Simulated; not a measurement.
# Racah parameters and Slater integrals of the screened Co d shell in a model cubic perovskite NaCoCl₃

Many-body codes for transition-metal compounds often accept only three Slater integrals, or a single U and J, for a d shell. This assumes that the shell interacts as in a spherical atom. An ion surrounded by six chlorines need not comply. We derive the spherical relations, fix their three parameters from three computed elements, and test the rest on a hypothetical compound: NaCoCl₃ in the ideal cubic perovskite structure.

## From the Coulomb integral to three radial numbers

Give all five real d orbitals one radial function, the first approximation:

φₘ(r) = R(r) sₘ(n)/√(4π), with ⟨sₘ²⟩ = 1,

where n = (x, y, z) is a unit vector and ⟨…⟩ the average over directions. Then s_xy = √15 xy (likewise xz, yz), s_x²−y² = (√15/2)(x² − y²) and s_z² = (√5/2)(2z² − x² − y²).

The direct and exchange elements are

U(m,m′) = ∬ φₘ²(r₁) W φₘ′²(r₂) d³r₁ d³r₂

J(m,m′) = ∬ φₘ(r₁)φₘ′(r₁) W φₘ(r₂)φₘ′(r₂) d³r₁ d³r₂.

For the bare interaction, with γ the angle between r₁ and r₂,

W = (e²/4πε₀) Σₖ (r_<ᵏ/r_>ᵏ⁺¹) Pₖ(cos γ).

The radial integrals are

Fᵏ = (e²/4πε₀) ∬ R²(r₁)R²(r₂) (r_<ᵏ/r_>ᵏ⁺¹) r₁²r₂² dr₁dr₂.

Averaging Pₖ(cos γ) against a function p(n) returns its k-th harmonic part pₖ, divided by 2k + 1. With p = sₘsₘ′, therefore,

J(m,m′) = Σₖ Fᵏ ⟨pₖ²⟩/(2k + 1).

A product of two d functions contains only k = 0, 2, 4.

The second approximation is to keep this form for the screened interaction. That requires W to depend only on r₁, r₂ and γ. It need not be a function of |r₁ − r₂| alone; the radial factor inside Fᵏ merely changes. What destroys the form is a dependence on direction relative to the crystal axes.

## The direct elements

Since s_z² = √5 P₂ and P₂² = 1/5 + (2/7)P₂ + (18/35)P₄,

s_z²² = 1 + (10/7)P₂ + (18/7)P₄.

With ⟨Pₖ²⟩ = 1/(2k + 1) this gives

U(m,m) = F⁰ + (4/49)(F² + F⁴).

It holds for every orbital. A general d function s = Σcₘsₘ is n·Q·n with Q a traceless symmetric matrix, whose rotational invariants are built from tr Q² and det Q. The only invariant of fourth order is (tr Q²)², proportional to (Σcₘ²)². The self-interaction of s is thus U(m,m)(Σcₘ²)². Comparing the terms in cₘ²cₘ′² gives 2U(m,m′) + 4J(m,m′) = 2U(m,m), or

U(m,m′) = U(m,m) − 2J(m,m′).

## The exchange elements

The same argument applied to ⟨s⁴⟩ gives ⟨sₘ²sₘ′²⟩ = ⟨sₘ⁴⟩/3 = (1 + 20/49 + 36/49)/3 = 5/7 for every pair. Orthogonality removes p₀, so with N₂ = ⟨p₂²⟩ the k = 4 part has weight 5/7 − N₂.

To find p₂, write the quartic polynomial as p = h₄ + r²h₂ with both h harmonic. Because ∇²(r²h₂) = 14h₂, p₂ = ∇²p/14. The averages follow from ⟨x²y²⟩ = 1/15.

| Pair | p | p₂ | N₂ | n = 49N₂/5 |
|---|---|---|---|---|
| x²−y², xy | (15/2)(x²−y²)xy | 0 | 0 | 0 |
| z², xz | (5√3/2)(2z²−x²−y²)xz | (5√3/7)xz | 5/49 | 1 |
| xy, xz | 15x²yz | (15/7)yz | 15/49 | 3 |
| x²−y², xz | (15/2)(x²−y²)xz | (15/7)xz | 15/49 | 3 |
| z², xy | (5√3/2)(2z²−x²−y²)xy | −(10√3/7)xy | 20/49 | 4 |

Rotating by 45° about z turns xy into x²−y², so the pair z², x²−y² also has n = 4. The remaining pairs follow by exchanging axes. Inserting N₂ = 5n/49,

J(m,m′) = nF²/49 + (35 − 5n)F⁴/441 = nB + C,

with Racah's parameters

A = F⁰ − F⁴/9, B = F²/49 − 5F⁴/441, C = 35F⁴/441.

In these terms U(m,m) = A + 4B + 3C. The ten values of n add up to 25, so the mean exchange is (5/2)B + C. The Slater-averaged Hund coupling is 7/5 of this:

J_S = (7/2)B + (7/5)C = (F² + F⁴)/14.

## Numbers for the cobalt shell

The inputs come from constrained RPA on PBE for a model containing only the d bands. The structure was relaxed without spin polarisation.

| quantity | symbol | value | unit | origin |
| --- | --- | --- | --- | --- |
| exchange element between x²−y² and xy | J(x^2-y^2,xy) | 0.334 | eV | computed [1] |
| exchange element between z² and xy | J(z^2,xy) | 0.593 | eV | computed [1] |
| direct element within one t₂g orbital | U(xy,xy) | 4.827 | eV | computed [1] |
| bare direct element within a t₂g orbital, a measure of its compactness | V(xy,xy) | 20.20 | eV | computed [1] |
| the same within an e_g orbital | V(z^2,z^2) | 18.05 | eV | computed [1] |

[1] Computed: unnamed code, constrained RPA on PBE, plane waves, PAW.

The pair x²−y², xy gives C directly:

C = J(x²−y²,xy) = 0.334 eV

The pair z², xy then gives B:

B = [J(z²,xy) − J(x²−y²,xy)]/4 = (0.593 − 0.334)/4 eV = 0.0647 eV

The direct t₂g element fixes A:

A = U(xy,xy) − 4B − 3C = (4.827 − 4 × 0.0647 − 3 × 0.334) eV = 3.566 eV

Inverting Racah's definitions,

F⁴ = 441C/35 = 441 × 0.334/35 eV = 4.21 eV

F² = 49B + 7C = (49 × 0.0647 + 7 × 0.334) eV = 5.51 eV

F⁰ = A + F⁴/9 = (3.566 + 4.21/9) eV = 4.03 eV

F⁴/F² = 4.21/5.51 = 0.764

The predictions are

J(xy,xz) = 3B + C = (3 × 0.0647 + 0.334) eV = 0.528 eV

J(z²,x²−y²) = 4B + C = (4 × 0.0647 + 0.334) eV = 0.593 eV

U(xy,xz) = U(xy,xy) − 2J(xy,xz) = (4.827 − 2 × 0.528) eV = 3.771 eV

U(z²,z²) = A + 4B + 3C = (3.566 + 4 × 0.0647 + 3 × 0.334) eV = 4.827 eV

J_S = (F² + F⁴)/14 = (5.51 + 4.21)/14 eV = 0.694 eV

Two of these return an input: sphericity makes the e_g exchange equal to J(z²,xy), and the e_g direct element equal to the t₂g one. Those equalities are what is tested.

| quantity | model | reference value | unit | model less reference |
| --- | --- | --- | --- | --- |
| exchange between t₂g orbitals | 0.528 | 0.576 (a) | eV | −0.048 (−8.3 %) |
| exchange between e_g orbitals | 0.593 | 0.546 (a) | eV | +0.047 (+8.6 %) |
| direct element between t₂g orbitals | 3.771 | 3.684 (a) | eV | +0.087 (+2.4 %) |
| direct element within an e_g orbital | 4.827 | 4.206 (a) | eV | +0.621 (+14.8 %) |

(a) Full calculation, as in [1].

## Where sphericity fails

The references belong to the same constrained-RPA calculation as the inputs. The comparison tests the spherical form, not the accuracy of constrained RPA. Exchange elements between an e_g and a t₂g orbital could not test it, because cubic symmetry alone reduces them to two numbers, the two used as input.

The relations hold only roughly, and the largest failure in the table is the e_g direct element, overestimated by 14.8 %. The bare elements show the main cause. Their ratio, 20.20/18.05 = 1.119, means that the t₂g orbitals already repel themselves about 12 % more strongly before screening. The e_g orbitals point at the chlorines, mix more with them and, in a model without chlorine orbitals, carry larger tails there. One radial function cannot describe both sets. The few per cent left over can be ascribed to screening that differs between the two sets.

The two exchange errors differ in origin. B and C come from mixed pairs, which should lie between the compact and the spread orbitals; this pushes the prediction down for t₂g and up for e_g. For t₂g that is enough: with the bare interaction the relative error is already about as large. For e_g the bare interaction gives only a slight excess. Most of the error there comes from screening, which weakens the e_g exchange more than J(z²,xy), the element that serves as its prediction. Together the two effects even reverse an order. In a spherical shell the e_g exchange exceeds the t₂g exchange by B, whereas the full calculation gives 0.546 − 0.576 = −0.030 eV.

The error in U(xy,xz) is mostly inherited from the exchange. Within the t₂g set, half the difference of the computed direct elements, 4.827 and 3.684 eV, is about 0.57 eV, close to the computed exchange of 0.576 eV. Kanamori's relation U′ = U − 2J therefore survives almost intact inside this set.

F² and F⁴ deserve less trust separately, because B, on which F² leans heavily, depends on the pairs chosen to extract it. With C kept, the computed t₂g exchange gives B = (0.576 − 0.334)/3 = 0.0807 eV and F⁴/F² = 4.21/(49 × 0.0807 + 7 × 0.334) = 0.67. The e_g exchange gives B = (0.546 − 0.334)/4 = 0.0530 eV and F⁴/F² = 4.21/(49 × 0.0530 + 7 × 0.334) = 0.85. Like the 0.764 above, both exceed the rough value of 0.6 usual for free 3d ions, so the choice of pairs does not explain the high ratio. Screening does: it reduces F² much more than F⁴, whereas the bare interaction in the same orbitals gives a ratio close to that of a free ion. The screened ratio should therefore not be read as an atomic property of cobalt.

## Use in a model calculation

These parameters would enter a dynamical mean-field or cluster calculation for the same d bands. J_S can be used with some confidence: replacing the predicted t₂g and e_g exchanges by the computed ones changes it by only about 0.01 eV, because the errors partly cancel in the mean.

A single U is less safe. Formal charges give Co²⁺ with seven d electrons, so e_g orbitals are occupied in both the high-spin and the low-spin state, and a t₂g-only model does not suffice. Competing spin states can lie within a few tenths of an eV of each other. In the high-spin state two electrons sit in different e_g orbitals. For this pair cubic symmetry alone guarantees U′ = U − 2J, so the errors in U and J found above make the spherical direct element between them too high by 0.621 − 2 × 0.047 = 0.527 eV. The computed element is 4.206 − 2 × 0.546 = 3.114 eV, so the relative error is 0.527 / 3.114 = 0.169, even more than the 14.8 % within one e_g orbital. An error of about 0.5 eV is too large for the comparison of spin states, so the separate cubic elements should be used. A rough estimate of a Hubbard splitting of several eV can bear it.

In either use the values belong to these orbitals, this energy window and the non-magnetic parent state. They should not be carried over to a DFT+U calculation with atomic-like projectors.

Wall times in the study that this comes from, which may hold more runs than are used here (PBE, NaCoCl3, 5 atoms, cutoff 420 eV), all on 4 threads of Arm Neoverse V2, shared host:

| run | k-mesh | screening k-mesh | wall time |
| --- | --- | --- | --- |
| cell relaxation | 4×4×4 | – | 4.5 s |
| SCF and constrained RPA | 6×6×6 | 4×4×4 | 2 min |
